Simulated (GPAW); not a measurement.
**BaTe (honeycomb monolayer): changed settings of a GW run in GPAW**

Aim: change inputs of a GW run on BaTe (honeycomb monolayer) and see what moves.

Main program and level: GPAW 26.7.0; PBE and many-body steps on it, plane waves.

### Step 1. The structure

The cell holds 2 atoms: 1 Ba and 1 Te. Cell: a = 5.717 Å, b = 5.717 Å, c = 11.400 Å, α = 90.0°, β = 90.0°, γ = 120.0°. Vacuum lies along c.

Structure file:

```
Ba Te
1.0
     5.71730    0.00000    0.00000
    -2.85865    4.95133    0.00000
     0.00000    0.00000   11.40000
Ba Te
1 1
Direct
  0.33333 0.66667 0.49952
  0.66667 0.33333 0.50047
```

The structure was relaxed with PBE. The runs that relaxed it are not among those shown. Spin-orbit coupling is left out unless a step names it.

### Step 2. Base

This step: GPAW 26.7.0; G0W0 on PBE, plane waves, PAW.

G0W0 replaces the xc potential by the self-energy, built once from these orbitals. Only a window of levels is corrected, while the sums run over the empty bands that the input names.

The input, run.py:

```python
import json
import numpy as np
from gpaw.mpi import world
from gpaw.response.g0w0 import G0W0

gw = G0W0('full.gpw',
    filename='gw',
    kpts=[0],
    bands=(6, 10),
    ecut=18,
    nbands=55,
    truncation='2D',
    integrate_gamma='sphere',
    q0_correction=True,
    frequencies={'type': 'nonlinear', 'domega0': 0.15, 'omega2': 15.0},
    eta=0.1,
    nblocksmax=True)
gw.calculate()
res = {mode: {k: v for k, v in r.items() if k != 'sigma_eskwn'}
       for mode, r in gw.all_results.items()}

if world.rank == 0:
    with open('result.json', 'w') as f:
        json.dump(res, f, default=lambda x: x.tolist())
```

Launch:

```sh
$ mpirun -n 4 gpaw python run.py
```

Numbers of over 12 decimals in the logs are rounded to 6 here.

What it wrote:

```text
Using integrator: PointIntegrator
NonLinearFrequencyDescriptor(from 0.000 to 45.173 eV, 135 points)
Nonperiodic BCs:  [False False  True]
Using integrator: PointIntegrator
NonLinearFrequencyDescriptor(from 0.000 to 45.173 eV, 135 points)
Nonperiodic BCs:  [False False  True]
Applying analytical 2D correction to W:
    Evaluating Gamma point contribution to W on a 13x13x1 grid
  ___  _ _ _
 |   || | | |
 | | || | | |
 |__ ||_____|
 |___|

BZ k-points: Symmetries present (total): 6

  [... matrices ...]
36 k-points: 6 x 6 x 1 Monkhorst-Pack grid + [1/12,1/12,0.000000]
7 k-points in the irreducible part of the Brillouin zone
       k-points in crystal coordinates                weights
   0:     0.00000000    0.00000000    0.00000000          1/36
   1:     0.16666667    0.00000000    0.00000000          6/36
   2:     0.33333333   -0.16666667    0.00000000          6/36
   3:     0.33333333    0.00000000    0.00000000          6/36
   4:     0.33333333    0.33333333    0.00000000          2/36
   5:     0.50000000    0.33333333    0.00000000         12/36
   6:     0.50000000    0.50000000    0.00000000          3/36

Distributing spins, k-points and bands (1 x 1 x 4) over 1 process
Number of blocks: 4

Quasi particle states:
k-points (IBZ indices): [0]
Band range: (6, 10)
  [... matrices ...]
Computational parameters:
Plane wave cut-off: 18 eV
Number of bands: 55
Coulomb cutoff: 2D
Broadening: 0.1 eV

fxc modes: GW
Kernel: RPA
Using full-frequency real axis integration
Summing all q:

Calculating screened Coulomb potential
2D Coulomb truncation
NonLinearFrequencyDescriptor(from 0.000 to 45.173 eV, 135 points)
Removing empty qpoint cache files...

Calculating chi0 body with:
    Ground state adapter containing:
    Number of spins: 1
    Number of kpoints: 36
    Number of irreducible kpoints: 7
    Number of completely occupied states: 8
    Number of partially occupied states: 8
    Occupied states memory: 5.359375 M / cpu

    Linear response parametrization:
    q_c: [1.3877787807814457e-17, 1.3877787807814457e-17, 0.0]
    Number of frequency points: 135
    Planewave cutoff: 18.0
    Number of bands: 55
    Number of planewaves: 49
    Broadening (eta): 0.1
    comm.size: 4
    kncomm.size: 1
    blockcomm.size: 4

    Memory estimate of potentially large arrays:
        chi0_wGG: 1.236477 M / cpu
Integrating chi0 body.

Symmetries of q_c:
    Direct symmetries (Uq -> q): 6
    Indirect symmetries (TUq -> q): 6
In total 12 allowed symmetries.

  [... matrices ...]
7 groups of equivalent kpoints. 80.555556% reduction.

Integral kind: spectral function
Integrating chi0 head and wings.

Symmetries of q_c:
    Direct symmetries (Uq -> q): 6
    Indirect symmetries (TUq -> q): 6
In total 12 allowed symmetries.

  [... matrices ...]
7 groups of equivalent kpoints. 80.555556% reduction.

Integral kind: spectral function wings

Calculating chi0 body with:
    Ground state adapter containing:
    Number of spins: 1
    Number of kpoints: 36
    Number of irreducible kpoints: 7
    Number of completely occupied states: 8
    Number of partially occupied states: 8
    Occupied states memory: 5.359375 M / cpu

[... the further q-points ...]

Results:
f:      Occupation numbers
eps:     KS-eigenvalues [eV]
vxc:     KS vxc [eV]
exx:     Exact exchange [eV]
sigma:   Self-energies [eV]
dsigma:  Self-energy derivatives
Z:       Renormalization factors
qp:      QP-energies [eV]

k-point 0 (0): (0.000, 0.000, 0.000)                GW
band       f     eps     vxc     exx   sigma  dsigma       Z      qp
                                                                   GW
   6   1.000  -2.644 -12.171 -14.691   1.596  -0.300   0.769  -3.355
   7   1.000  -2.056 -10.945 -13.513   1.381  -0.277   0.783  -2.986
   8   0.000   0.414  -4.833  -2.128  -1.688  -0.189   0.841   1.270
   9   0.000   1.843  -8.330  -4.568  -1.984  -0.227   0.815   3.292
```

It took 29 s on 4 MPI ranks of Arm Neoverse V1, shared host; peak memory 2 GiB; 1.9 min of CPU time.

This step gave:

| Property | Result |
| --- | --- |
| G0W0 gap on the points computed | 4.255 eV |
| least direct G0W0 gap on the computed points | 4.255 eV |
| Z at the valence top | 0.7832 |
| Z at the conduction bottom | 0.8414 |
| starting gap on the mesh | 2.469 eV |
| k of the valence top | 0, 0, 0 |
| k of the conduction bottom | 0, 0, 0 |

The gap on the mesh goes from 2.47 eV to 4.26 eV, a correction of +1.79 eV.

### Step 3. Bands and relbands together

run.py, as its differences from that of step 2:

```diff
@@ -9,4 +9,4 @@
     bands=(6, 10),
-    ecut=18,
-    nbands=55,
+    ecut=24,
+    nbands=86,
     truncation='2D',
@@ -16,3 +16,4 @@
     eta=0.1,
-    nblocksmax=True)
+    nblocksmax=True,
+    relbands=(-1, 1))
 gw.calculate()
```

Launch:

```sh
$ mpirun -n 4 gpaw python run.py
```

What it wrote:

```text
Using integrator: PointIntegrator
NonLinearFrequencyDescriptor(from 0.000 to 51.722 eV, 143 points)
Nonperiodic BCs:  [False False  True]
Using integrator: PointIntegrator
NonLinearFrequencyDescriptor(from 0.000 to 51.722 eV, 143 points)
Nonperiodic BCs:  [False False  True]

--- the script ended with ---
ValueError: Use bands or relbands!
```

It took 13 s on 4 MPI ranks; peak memory 0.78 GiB.

The run stopped with an error after 13 s.

The program's words: ValueError: Use bands or relbands!

The fault put into this input: bands and relbands together.

### Step 4. Side by side

Times are wall times on 4 MPI ranks of Arm Neoverse V1, shared host, good to a factor of about two.

| run | mesh | bands | screening cutoff (eV) | DFT gap (eV) | gap on the mesh (eV) | direct (eV) | time |
| --- | --- | --- | --- | --- | --- | --- | --- |
| base | 6×6×1 | 55 | 18 | 2.469 | 4.255 | 4.255 | 29 s |

### Step 5. Summary of results

```
base         : 4.255 eV
known limits : not at the basis limit; no spin-orbit coupling
```

**Reading.** Bands and cutoff are finite, so the gap is not at the basis limit. The miss can reach some tenths of an eV and take either sign; the mesh is an error of its own. These stock PAW sets were not made for GW; the filled d or f shell of Te lies in the frozen core, which bears on start and correction. In the G0W0 run levels were corrected at 1 k point alone, so a gap called «on the mesh» is the least over those, and an edge elsewhere would be missed. Mesh or cutoff lie under what a gap needs, so these runs test behaviour and cost; their gaps are not to be quoted. The many-body steps are scalar-relativistic: spin-orbit coupling is not in them.

[Paths, hosts, dates, memory and timing lines, banners, echoed tables and standing remarks are left out of the program output.]

[Logs are printed without paths, hosts, clocks, repeated set-up lines and the standing remarks that a program may print on its own settings, such as how far it seeks lower states.]

[Runs of the session that timed out or met a known fault of the program may be left out.]

[Hosts, paths, dates, database ids (printed as entryN), source tags and the programs' standing remarks are cut or masked in the printed files.]
